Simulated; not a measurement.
# Fe(100) / 5.0 Å vacuum / Al(100): current against voltage

Aim: the current through Fe(100) / 5.0 Å vacuum / Al(100) against voltage, with the density solved under bias.

Main program and level: unnamed code; plane-wave DFT, PBE, PAW files, collinear spin; density and current solved under bias between two reservoirs (Landauer), atoms on ideal sites.

## 1. The structure

The cell holds 29 atoms: 17 Fe and 12 Al. Cell: a = 2.866 Å, b = 2.866 Å, c = 64.131 Å, α = 90.0°, β = 90.0°, γ = 90.0°. It derives from Fe and Al. Regions: left lead, 17 atoms (17 Fe); right lead, 12 atoms (12 Al). Vacuum lies along c.

## 2. Under bias

The density is solved on a 7×7 mesh with one point along the slab's normal, since vacuum closes the cell; the transmission takes a finer 14×14 mesh, because tunnelling weighs small parts of the zone. The current is taken at 300 K, and the energy step of 0.036 eV resolves that Fermi function; the density is filled with the wider smearing of 0.1 eV, which the coarser mesh needs. The outer part of each lead acts as a reservoir. Both signs of the bias are run because the two electrodes differ.

Contents of input.yaml:

```yaml
crystal:
  lattice:
    - [2.8665, 0.0, 0.0]
    - [0.0, 2.8665, 0.0]
    - [0.0, 0.0, 64.1313703889]
  atoms:
    - { symbol: Fe, position: [0.0, 0.0, 0.10915095], spin: 3.0 }
    - { symbol: Fe, position: [0.5, 0.5, 0.131499607], spin: 3.0 }
    - { symbol: Fe, position: [0.0, 0.0, 0.153848264], spin: 3.0 }
    - { symbol: Fe, position: [0.5, 0.5, 0.176196921], spin: 3.0 }
    - { symbol: Fe, position: [0.0, 0.0, 0.198545578], spin: 3.0 }
    - { symbol: Fe, position: [0.5, 0.5, 0.220894235], spin: 3.0 }
    - { symbol: Fe, position: [0.0, 0.0, 0.243242892], spin: 3.0 }
    - { symbol: Fe, position: [0.5, 0.5, 0.265591549], spin: 3.0 }
    - { symbol: Fe, position: [0.0, 0.0, 0.287940206], spin: 3.0 }
    - { symbol: Fe, position: [0.5, 0.5, 0.310288863], spin: 3.0 }
    - { symbol: Fe, position: [0.0, 0.0, 0.33263752], spin: 3.0 }
    - { symbol: Fe, position: [0.5, 0.5, 0.354986177], spin: 3.0 }
    - { symbol: Fe, position: [0.0, 0.0, 0.377334834], spin: 3.0 }
    - { symbol: Fe, position: [0.5, 0.5, 0.399683491], spin: 3.0 }
    - { symbol: Fe, position: [0.0, 0.0, 0.422032148], spin: 3.0 }
    - { symbol: Fe, position: [0.5, 0.5, 0.444380805], spin: 3.0 }
    - { symbol: Fe, position: [0.0, 0.0, 0.466729462], spin: 3.0 }
    - { symbol: Al, position: [0.0, 0.0, 0.5446944263] }
    - { symbol: Al, position: [0.5, 0.5, 0.5761630284] }
    - { symbol: Al, position: [0.0, 0.0, 0.6076316306] }
    - { symbol: Al, position: [0.5, 0.5, 0.6391002328] }
    - { symbol: Al, position: [0.0, 0.0, 0.6705688349] }
    - { symbol: Al, position: [0.5, 0.5, 0.7020374371] }
    - { symbol: Al, position: [0.0, 0.0, 0.7335060392] }
    - { symbol: Al, position: [0.5, 0.5, 0.7649746414] }
    - { symbol: Al, position: [0.0, 0.0, 0.7964432436] }
    - { symbol: Al, position: [0.5, 0.5, 0.8279118457] }
    - { symbol: Al, position: [0.0, 0.0, 0.8593804479] }
    - { symbol: Al, position: [0.5, 0.5, 0.89084905] }
magnetization:
  spin_polarized: true
kpoints:
  mp_grid: { grid: [7, 7, 1] }
hamiltonian:
  xc: pbe
scf:
  occupations: { method: fermi_dirac, width: 0.1 }
  max_iter: 80
output:
  current_voltage:
    leads: [[7, 9], [22, 24]]
    bias: [0.8, -0.8, 1.6, -1.6]
    kmesh: [14, 14]
    de: 0.036
    electrode_ends: [16, 17]
  write_potential: true
  write_density: true
  volumetric_format: npy
  elf: true
```

Started as:

```bash
dft run input.yaml --threads 4 --pin off --max-ram 15360MiB --backend cpu --events-out ev --progress --plain --runs-dir out
```

Numbers of over 12 decimals in the logs are rounded to 6 here.

The program printed:

```text
Engine: dft, aarch64-unknown-linux-gnu
Pseudopotentials: kind: paw
Pseudopotential: Fe, paw, valence charge 16, recommended cutoff 420 eV (normal), Fe.paw
Pseudopotential: Al, paw, valence charge 3, recommended cutoff 420 eV (normal), Al.paw
Functional definition: PBE
  parameter kappa = 0.804
  parameter beta = 0.066725
  exchange = pbe_x(kappa = kappa, mu = beta*pi^2/3)
  correlation = pbe_c(beta = beta)
Crystal: 29 atoms, lattice volume = 526.956 Å³
Basis set: ecut = 420 eV, 10291 PW (Γ)
Bands: 216, of which v1, the nominal top of the filled ones, is band 154 counted from 1 (153 counted from 0)
Symmetry: 8 space group operations
Space group: P4mm (ITA 99), of the structure as read, at distance tolerance 8.1e-5 Å
Magnetic group: BNS 99.163 (UNI 823), of the structure as read, at distance tolerance 8.1e-5 Å
k-points: 10 of 49
Non-local potential: Fe, projectors of the file, l = 0: 3, l = 1: 2, l = 2: 3, l = 3: 1
Non-local potential: Al, projectors of the file, l = 0: 2, l = 1: 2, l = 2: 1
PAW form: soft (Blöchl's): semilocal exchange-correlation on the pseudo side does not see the compensation charge
PAW one-centre angular grid: Fe, 590 points (default); XC on 64 Gauss nodes
PAW one-centre angular grid: Al, 110 points (default); XC on 64 Gauss nodes
Starting moments: Σ|m| = 51 μB on 17 of 29 sites
Initial wavefunctions: pseudopotential atomic-orbital guess
Functional: x = pbe(κ = 0.804, μ = 0.219515), c = pbe(β = 0.066725)
SCF iter   1: F=—  HF=-82613.191379 eV  |F-HF|=—  |Δ(HF+E_count)|=         —  Δρ=4.35e-2 (↑4.35e-2 ↓3.74e-2)  dr2=5.82e2  dr2_m=4.90e0  M=41.344 μB ∫|m|=41.932 μB  β_m=0.30  ethr=3.10e-3  ⟨swp⟩=8.1  Hψ=19648  notcnv=0  defer=104
Mixer restart at iter 1: flushing history
preconditioner: auto → LDOS  [metal: Δε(μ)=0.016 eV  Ē_g=6.281 eV  σ=0.100 eV  W_gap=0.04  n_scr=150 (ndim 8)  ℏωp=21.2 eV  f_vac=0.197  D(μ)=18.79/eV (n_scr^D=158)]
spin=Collinear: LDOS preconditioning applied to the charge; magnetization (m = ρ↑ − ρ↓) channel mixes plain (no charge-response kernel on spin).
SCF iter   2: F=—  HF=-82605.780150 eV  |F-HF|=—  |Δ(HF+E_count)|=    7.41e0  Δρ=2.33e-2 (↑1.29e-2 ↓2.33e-2)  dr2=6.82e1  dr2_m=1.18e0  M=42.127 μB ∫|m|=43.230 μB  β_m=0.34  ethr=3.10e-3  ⟨swp⟩=2.6  Hψ=7470  notcnv=0  defer=332
SCF iter   3: F=—  HF=-82611.643284 eV  |F-HF|=—  |Δ(HF+E_count)|=    5.86e0  Δρ=1.32e-2 (↑1.32e-2 ↓1.31e-2)  dr2=5.84e0  dr2_m=7.36e-1  M=40.795 μB ∫|m|=42.126 μB  β_m=0.38  ethr=3.10e-3  ⟨swp⟩=2.1  Hψ=5734  notcnv=0  defer=400
SCF iter   4: F=—  HF=-82613.419813 eV  |F-HF|=—  |Δ(HF+E_count)|=    1.78e0  Δρ=8.60e-3 (↑8.60e-3 ↓8.16e-3)  dr2=2.00e1  dr2_m=2.97e-1  M=40.593 μB ∫|m|=42.094 μB  β_m=0.57  ethr=1.90e-3  ⟨swp⟩=1.8  Hψ=5468  notcnv=0  defer=430  recentre
SCF iter   5: F=—  HF=-82614.868613 eV  |F-HF|=—  |Δ(HF+E_count)|=    1.45e0  Δρ=3.84e-3 (↑3.84e-3 ↓3.09e-3)  dr2=1.14e0  dr2_m=1.89e-2  M=40.587 μB ∫|m|=42.338 μB  β_m=0.59  ethr=1.90e-3  ⟨swp⟩=1.9  Hψ=4868  notcnv=0  defer=437
SCF iter   6: F=—  HF=-82615.119839 eV  |F-HF|=—  |Δ(HF+E_count)|=   2.51e-1  Δρ=3.01e-3 (↑3.01e-3 ↓1.03e-3)  dr2=9.20e-2  dr2_m=1.34e-2  M=40.307 μB ∫|m|=42.248 μB  β_m=0.51  ethr=3.70e-4  ⟨swp⟩=2.1  Hψ=6698  notcnv=0  defer=434
SCF iter   7: F=—  HF=-82615.111520 eV  |F-HF|=—  |Δ(HF+E_count)|=   8.32e-3  Δρ=9.37e-4 (↑9.37e-4 ↓9.05e-4)  dr2=4.57e-2  dr2_m=2.74e-3  M=40.273 μB ∫|m|=42.237 μB  β_m=0.53  ethr=2.99e-5  ⟨swp⟩=2.1  Hψ=6871  notcnv=0  defer=434
SCF iter   8: F=—  HF=-82615.112149 eV  |F-HF|=—  |Δ(HF+E_count)|=   6.29e-4  Δρ=5.28e-4 (↑5.28e-4 ↓2.93e-4)  dr2=4.23e-2  dr2_m=5.76e-4  M=40.292 μB ∫|m|=42.277 μB  β_m=0.57  ethr=1.48e-5  ⟨swp⟩=1.6  Hψ=4830  notcnv=0  defer=431
SCF iter   9: F=—  HF=-82615.113740 eV  |F-HF|=—  |Δ(HF+E_count)|=   1.59e-3  Δρ=2.56e-4 (↑2.56e-4 ↓1.13e-4)  dr2=2.19e-3  dr2_m=6.01e-5  M=40.288 μB ∫|m|=42.292 μB  β_m=0.49  ethr=1.37e-5  ⟨swp⟩=1.2  Hψ=4441  notcnv=0  defer=433
SCF iter  10: F=—  HF=-82615.113889 eV  |F-HF|=—  |Δ(HF+E_count)|=   1.49e-4  Δρ=8.50e-5 (↑8.50e-5 ↓8.40e-5)  dr2=2.49e-4  dr2_m=9.20e-6  M=40.276 μB ∫|m|=42.291 μB  β_m=0.47  ethr=7.12e-7  ⟨swp⟩=2.1  Hψ=6022  notcnv=0  defer=434
SCF iter  11: F=—  HF=-82615.113889 eV  |F-HF|=—  |Δ(HF+E_count)|=   3.35e-8  Δρ=5.62e-5 (↑5.62e-5 ↓3.82e-5)  dr2=2.85e-5  dr2_m=9.16e-6  M=40.281 μB ∫|m|=42.299 μB  β_m=0.65  ethr=8.08e-8  ⟨swp⟩=2.0  Hψ=5614  notcnv=0  defer=434
SCF iter  12: F=—  HF=-82615.113897 eV  |F-HF|=—  |Δ(HF+E_count)|=   8.28e-6  Δρ=2.39e-5 (↑2.39e-5 ↓1.72e-5)  dr2=6.99e-5  dr2_m=1.35e-6  M=40.282 μB ∫|m|=42.300 μB  β_m=0.59  ethr=9.27e-9  ⟨swp⟩=2.0  Hψ=6096  notcnv=0  defer=434
SCF iter  13: F=—  HF=-82615.113897 eV  |F-HF|=—  |Δ(HF+E_count)|=   6.65e-7  Δρ=1.65e-5 (↑1.65e-5 ↓8.30e-6)  dr2=3.78e-6  dr2_m=3.62e-7  M=40.282 μB ∫|m|=42.300 μB  β_m=0.50  ethr=9.27e-9  ⟨swp⟩=2.0  Hψ=5369  notcnv=0  defer=434
SCF iter  14: F=—  HF=-82615.113897 eV  |F-HF|=—  |Δ(HF+E_count)|=   2.49e-7  Δρ=5.29e-6 (↑4.67e-6 ↓5.29e-6)  dr2=1.27e-6  dr2_m=9.85e-8  M=40.282 μB ∫|m|=42.300 μB  β_m=0.62  ethr=1.23e-9  ⟨swp⟩=2.1  Hψ=5740  notcnv=0  defer=433
SCF iter  15: F=—  HF=-82615.113897 eV  |F-HF|=—  |Δ(HF+E_count)|=   2.02e-7  Δρ=4.04e-6 (↑4.04e-6 ↓3.09e-6)  dr2=1.57e-7  dr2_m=4.66e-8  M=40.282 μB ∫|m|=42.300 μB  β_m=0.66  ethr=4.13e-10  ⟨swp⟩=1.8  Hψ=4850  notcnv=0  defer=433
SCF iter  16: F=—  HF=-82615.113897 eV  |F-HF|=—  |Δ(HF+E_count)|=   1.00e-8  Δρ=1.19e-6 (↑1.19e-6 ↓1.19e-6)  dr2=1.18e-7  dr2_m=1.68e-9  M=40.282 μB ∫|m|=42.300 μB  β_m=0.68  ethr=5.10e-11  ⟨swp⟩=2.1  Hψ=6061  notcnv=0  defer=433
SCF iter  17: F=—  HF=-82615.113897 eV  |F-HF|=—  |Δ(HF+E_count)|=   1.89e-9  Δρ=1.47e-6 (↑1.47e-6 ↓1.10e-6)  dr2=1.70e-7  dr2_m=1.17e-9  M=40.282 μB ∫|m|=42.300 μB  β_m=0.56  ethr=3.83e-11  ⟨swp⟩=2.0  Hψ=5315  notcnv=0  defer=433
SCF iter  18: F=—  HF=-82615.113897 eV  |F-HF|=—  |Δ(HF+E_count)|=  7.42e-10  Δρ=8.57e-7 (↑8.57e-7 ↓6.87e-7)  dr2=2.34e-7  dr2_m=4.56e-10  M=40.282 μB ∫|m|=42.300 μB  β_m=0.54  ethr=3.83e-11  ⟨swp⟩=1.5  Hψ=4652  notcnv=0  defer=433
SCF iter  19: F=-82615.113897 eV  HF=-82615.113897 eV  |F-HF|=7.49e-8  |Δ(HF+E_count)|=   2.46e-9  Δρ=5.92e-7 (↑5.92e-7 ↓3.91e-7)  dr2=7.25e-8  dr2_m=2.44e-10  M=40.282 μB ∫|m|=42.300 μB  ethr=3.25e-11  ⟨swp⟩=13.6  Hψ=20241  notcnv=0
SCF 1 converged in 19 iterations: F = -82615.113897 eV  dr2 = 7.25e-8
  greatest PAW one-centre occupation: 1.003 electrons in one spin orbital (limit 2), on the Fe atom at site 16 (counted from 0), in its partial waves of l = 1
bias +0 V, iteration  1: dr2 4.86e-1 eV, mean Fermi level 8.8301 eV
bias +0 V, iteration  2: dr2 2.51e-1 eV, mean Fermi level 8.8300 eV
bias +0 V, iteration  3: dr2 2.01e-3 eV, mean Fermi level 8.8231 eV
bias +0 V, iteration  4: dr2 1.23e-3 eV, mean Fermi level 8.8251 eV
bias +0 V, iteration  5: dr2 5.52e-3 eV, mean Fermi level 8.8276 eV
bias +0 V, iteration  6: dr2 2.73e-4 eV, mean Fermi level 8.8250 eV
bias +0 V, iteration  7: dr2 1.10e-4 eV, mean Fermi level 8.8256 eV
bias +0 V, iteration  8: dr2 8.31e-5 eV, mean Fermi level 8.8253 eV
bias +0 V, iteration  9: dr2 3.15e-5 eV, mean Fermi level 8.8255 eV
bias +0 V, iteration 10: dr2 3.28e-5 eV, mean Fermi level 8.8253 eV
bias +0 V, iteration 11: dr2 5.99e-6 eV, mean Fermi level 8.8255 eV
bias +0 V, iteration 12: dr2 2.40e-6 eV, mean Fermi level 8.8255 eV
bias +0 V, iteration 13: dr2 1.74e-6 eV, mean Fermi level 8.8255 eV
bias +0 V, iteration 14: dr2 3.09e-7 eV, mean Fermi level 8.8255 eV
bias +0 V, iteration 15: dr2 1.97e-8 eV, mean Fermi level 8.8255 eV
bias +0.8 V, iteration  1: dr2 5.05e2 eV, mean Fermi level 8.5857 eV
bias +0.8 V, iteration  2: dr2 1.92e2 eV, mean Fermi level 8.6580 eV
bias +0.8 V, iteration  3: dr2 3.83e0 eV, mean Fermi level 8.7996 eV
bias +0.8 V, iteration  4: dr2 3.09e-1 eV, mean Fermi level 8.8249 eV
bias +0.8 V, iteration  5: dr2 3.88e-2 eV, mean Fermi level 8.8320 eV
bias +0.8 V, iteration  6: dr2 4.30e-3 eV, mean Fermi level 8.8242 eV
bias +0.8 V, iteration  7: dr2 7.37e-3 eV, mean Fermi level 8.8291 eV
bias +0.8 V, iteration  8: dr2 2.05e-3 eV, mean Fermi level 8.8242 eV
bias +0.8 V, iteration  9: dr2 5.65e-4 eV, mean Fermi level 8.8256 eV
bias +0.8 V, iteration 10: dr2 1.31e-4 eV, mean Fermi level 8.8250 eV
bias +0.8 V, iteration 11: dr2 2.54e-5 eV, mean Fermi level 8.8251 eV
bias +0.8 V, iteration 12: dr2 1.34e-5 eV, mean Fermi level 8.8251 eV
bias +0.8 V, iteration 13: dr2 7.79e-6 eV, mean Fermi level 8.8252 eV
bias +0.8 V, iteration 14: dr2 1.10e-6 eV, mean Fermi level 8.8252 eV
bias +0.8 V, iteration 15: dr2 1.06e-6 eV, mean Fermi level 8.8252 eV
bias +0.8 V, iteration 16: dr2 4.60e-7 eV, mean Fermi level 8.8252 eV
bias +0.8 V, iteration 17: dr2 1.46e-7 eV, mean Fermi level 8.8252 eV
bias +0.8 V, iteration 18: dr2 2.04e-8 eV, mean Fermi level 8.8252 eV
bias -0.8 V, iteration  1: dr2 4.31e-2 eV, mean Fermi level 8.8286 eV
bias -0.8 V, iteration  2: dr2 1.91e-3 eV, mean Fermi level 8.8269 eV
bias -0.8 V, iteration  3: dr2 6.52e-4 eV, mean Fermi level 8.8271 eV
bias -0.8 V, iteration  4: dr2 9.00e-4 eV, mean Fermi level 8.8285 eV
bias -0.8 V, iteration  5: dr2 1.49e-4 eV, mean Fermi level 8.8275 eV
bias -0.8 V, iteration  6: dr2 1.18e-4 eV, mean Fermi level 8.8280 eV
bias -0.8 V, iteration  7: dr2 1.84e-4 eV, mean Fermi level 8.8277 eV
[...]
bias -1.6 V, iteration  9: dr2 5.14e-4 eV, mean Fermi level 8.8330 eV
bias -1.6 V, iteration 10: dr2 2.21e-5 eV, mean Fermi level 8.8331 eV
bias -1.6 V, iteration 11: dr2 6.30e-5 eV, mean Fermi level 8.8331 eV
bias -1.6 V, iteration 12: dr2 9.87e-5 eV, mean Fermi level 8.8331 eV
bias -1.6 V, iteration 13: dr2 1.62e-5 eV, mean Fermi level 8.8331 eV
bias -1.6 V, iteration 14: dr2 3.10e-5 eV, mean Fermi level 8.8331 eV
bias -1.6 V, iteration 15: dr2 3.15e-6 eV, mean Fermi level 8.8330 eV
bias -1.6 V, iteration 16: dr2 3.06e-6 eV, mean Fermi level 8.8331 eV
bias -1.6 V, iteration 17: dr2 9.57e-7 eV, mean Fermi level 8.8330 eV
bias -1.6 V, iteration 18: dr2 2.51e-7 eV, mean Fermi level 8.8330 eV
bias -1.6 V, iteration 19: dr2 1.71e-7 eV, mean Fermi level 8.8330 eV
bias -1.6 V, iteration 20: dr2 8.33e-8 eV, mean Fermi level 8.8330 eV
transmission: 226 of 2232 steps passed
transmission: 451 of 2232 steps passed
[...]
transmission: 2376 of 2376 steps passed
WARN: The output density's exchange-correlation potential varies sharply where the density is thin. Do not read a vacuum level from v_tot or v_xc, or from such a field of the output density. On a cell that repeats whose density bears no net charge and no dipole along the vacuum's axis use v_es (v_loc + v_h of the components); under efield.dipole_correction with no amplitude use v_es + v_field, which holds any externa [...]
SCF converged after 19 iterations
Magnetization: 40.2817 μB (174.1409 up, 133.8591 down)
Absolute magnetization: 42.3007 μB (∫|ρ↑−ρ↓|, with the PAW one-centre terms)
Spin contamination: 0.9462 ħ² per cell (⟨S²⟩ above its minimum at these occupations)
Per-site moments (μB) at R_I (Å): [(2.984374, 1.024016), (2.415923, 1.024016), (2.413837, 1.024016), (2.293279, 1.024016), (2.296644, 1.024016), (2.276245, 1.024016), (2.279874, 1.024016), (2.271734, 1.024016), (2.276164, 1.024016), (2.271824, 1.024016), (2.279610, 1.024016), (2.276677, 1.024016), (2.295743, 1.024016), (2.293812, 1.024016), (2.411759, 1.024016), (2.415555, 1.024016), (2.990438, 1.024016), (0.00019179 [...]
Free energy (F): -82615.113897 eV
Harris-Foulkes:  -82615.113897 eV  (|F-HF|=7.49e-8)
Internal energy: -82614.380709 eV  (E = F + TS)
E sigma→0 (E₀):  -82614.747303 eV
Entropy (-TS):   -0.733187 eV (-25.282 meV/atom)
Fermi energy:    8.828796 eV
--- Per-component energies (eV) ---
  E_band       = -6062.547232
  E_kinetic    = 6197.736553
  E_local      = -2692582.671129  (includes V_loc(G=0)·N_el)
  E_nonlocal   = 3860.553755
  E_hartree    = 1342256.112789
  E_xc         = -2465.254208
  E_vxc        = -2906.885414  (∫ρ·V_xc dr)
  E_paw        = -28846.618598  (= ΣΔE_a)
  E_vpaw       = -5143.040030  (= ΣTr[D̂ρ^β])
  E_aug_tail   = 0.013098  (compensation charges beyond the density's cutoff)
  E_ewald      = 1288965.747030
  E_smearing   = -0.733187  (= −TS)
  E_closure    = -0.000000  (closes the sum)
  Σ components = -82615.113897   (vs F -82615.113897, Δ=0.00e0)
--- Band table (eV; the first three rows and the last of 20) ---
  k-point 0 ↑: bands = [... 150 lower, 7.7628, 7.7972, 7.8184, 7.8531, 7.8976, 7.8976, 7.9389, 8.0286, ... 58 higher]
  k-point 1 ↑: bands = [... 150 lower, 7.7716, 7.7731, 7.7896, 7.7941, 7.8033, 7.8731, 7.9157, 8.0064, ... 58 higher]
  k-point 2 ↑: bands = [... 150 lower, 7.6180, 7.6277, 7.6323, 7.6856, 7.6922, 7.7295, 7.7575, 7.7974, ... 58 higher]
  k-point 9 ↓: bands = [... 150 lower, 10.2845, 10.2888, 10.2957, 10.3502, 10.3629, 10.4111, 10.4391, 10.4575, ... 58 higher]
--- Current–voltage curve ---
  leads      : [7, 9] from 7.00 to 29.93 and [22, 24] from 34.93 to 57.13 Å, reservoirs outside 21.59 and 43.00
  electrodes : end at 29.93 and 34.93 Å
  density    : 261 bands, filled at a thermal energy of 1.000e-1 eV; current at 300 K
  bias (V)   current (A)   every other point   every other energy   edges, levels   drop (V)   electrons moved   misfit (meV)   iterations
        +0      0.0000e0            0.0000e0             0.0000e0        0.0000e0     +0.000            0.00e0           47.5   15
      +0.8     2.7913e-6           3.0130e-6            2.7959e-6       1.7753e-8     +0.770           1.42e-2           50.5   18
      -0.8    -3.3859e-6          -2.3786e-6           -3.3843e-6       5.0357e-8     -0.778          -1.30e-2           46.3   14
      +1.6     5.0626e-6           5.1313e-6            5.0975e-6       9.4874e-8     +1.547           2.96e-2           51.2   14
      -1.6    -6.1453e-6          -5.1969e-6           -6.1351e-6       2.5726e-8     -1.545          -2.59e-2           45.9   20
  At 0 V the conductance is 3.0618e-6 S, 3.7262e13 S/m².
```

The job ended after 52 min (4 threads of Arm Neoverse V1, shared host; peak memory 4.8 GiB; 3.2 h of CPU time).

In the SCF lines HF is the Harris–Foulkes energy and dr2 the Hartree energy of the density residual, in eV; the loop may stop once dr2 is under the threshold and the program's other checks hold. Hψ counts applications of the Hamiltonian.

Numbers from this step:

```yaml
free_energy: -82615.1139 eV
energy_at_zero_smearing: -82614.7473 eV
fermi_energy: 8.829 eV
magnetization: 40.28 μB
absolute_magnetization: 42.30 μB
conductance_at_0_v: 3.73e13 S/m²
conductance_at_0_v_per_cell: 0.03952 G₀
current_at_0p8_v: 2.79e-6 A
voltage_drop_at_0p8_v: 0.7698 V
current_at_minus_0p8_v: -3.39e-6 A
voltage_drop_at_minus_0p8_v: -0.7779 V
current_at_1p6_v: 5.06e-6 A
voltage_drop_at_1p6_v: 1.547 V
current_at_minus_1p6_v: -6.15e-6 A
voltage_drop_at_minus_1p6_v: -1.545 V
cell_area: 8.217 Å²
```

Cell area 8.217 Å². Table of current through one cell by bias:

| bias (V) | I (μA) | current ampere up (μA) | current_ampere down (μA) |
| --- | --- | --- | --- |
| -1.60 | -6.15 | -2.80 | -3.35 |
| -0.80 | -3.39 | -1.55 | -1.84 |
| 0.00 | 0 | 0 | 0 |
| 0.80 | 2.79 | 1.66 | 1.13 |
| 1.60 | 5.06 | 3.00 | 2.06 |

Curves for up to five of the biases; the window between the two Fermi levels is ±V/2. Table of transmission per spin, zone mean, spin up by energy, zero at the mean Fermi level; read off at these points:

| energy (eV) | 0 V | 0.8 V | -0.8 V | 1.6 V | -1.6 V |
| --- | --- | --- | --- | --- | --- |
| -1.080 | - | - | - | 0.0683 | 0.0157 |
| -1.008 | - | - | - | 0.0403 | 0.0145 |
| -0.900 | - | - | - | 0.0133 | 0.0172 |
| -0.828 | - | - | - | 0.00446 | 0.0179 |
| -0.720 | - | - | - | 0.0181 | 0.0155 |
| -0.648 | - | 0.0228 | 0.0179 | 0.0115 | 0.0169 |
| -0.576 | - | 0.0261 | 0.0322 | 0.0191 | 0.0261 |
| -0.468 | - | 0.0216 | 0.0219 | 0.0176 | 0.0281 |
| -0.396 | - | 0.0242 | 0.0231 | 0.0146 | 0.0212 |
| -0.288 | 0.0328 | 0.0304 | 0.0268 | 0.0486 | 0.0288 |
| -0.216 | 0.0485 | 0.0397 | 0.0404 | 0.0480 | 0.0360 |
| -0.180 | 0.0659 | 0.0461 | 0.0553 | 0.0465 | 0.0316 |
| -0.144 | 0.0425 | 0.0601 | 0.0596 | 0.0342 | 0.0317 |
| -0.036 | 0.0374 | 0.0482 | 0.0527 | 0.0429 | 0.0354 |
| 0.000 | 0.0391 | 0.0636 | 0.0505 | 0.0509 | 0.0351 |
| 0.036 | 0.0417 | 0.0628 | 0.0470 | 0.0560 | 0.0377 |
| 0.144 | 0.0580 | 0.0745 | 0.0621 | 0.0522 | 0.0540 |
| 0.216 | 0.0763 | 0.0593 | 0.0561 | 0.0550 | 0.0714 |
| 0.288 | 0.0621 | 0.0621 | 0.0475 | 0.0604 | 0.0868 |
| 0.396 | - | 0.0847 | 0.0539 | 0.0798 | 0.0583 |
| 0.468 | - | 0.0908 | 0.0613 | 0.0811 | 0.0645 |
| 0.576 | - | 0.0791 | 0.0952 | 0.0770 | 0.0685 |
| 0.648 | - | 0.0881 | 0.0746 | 0.0801 | 0.0630 |
| 0.720 | - | - | - | 0.0841 | 0.0627 |
| 0.828 | - | - | - | 0.0953 | 0.0756 |
| 0.900 | - | - | - | 0.0978 | 0.104 |
| 1.008 | - | - | - | 0.114 | 0.0835 |
| 1.080 | - | - | - | 0.120 | 0.0844 |

(Part 1 of 2 ends here.)

[Logs are printed without paths, hosts, clocks, repeated set-up lines and the standing remarks that a program may print on its own settings, such as how far it seeks lower states.]

[Hosts, paths, dates, database ids (printed as entryN), source tags and the programs' standing remarks are cut or masked in the printed files.]
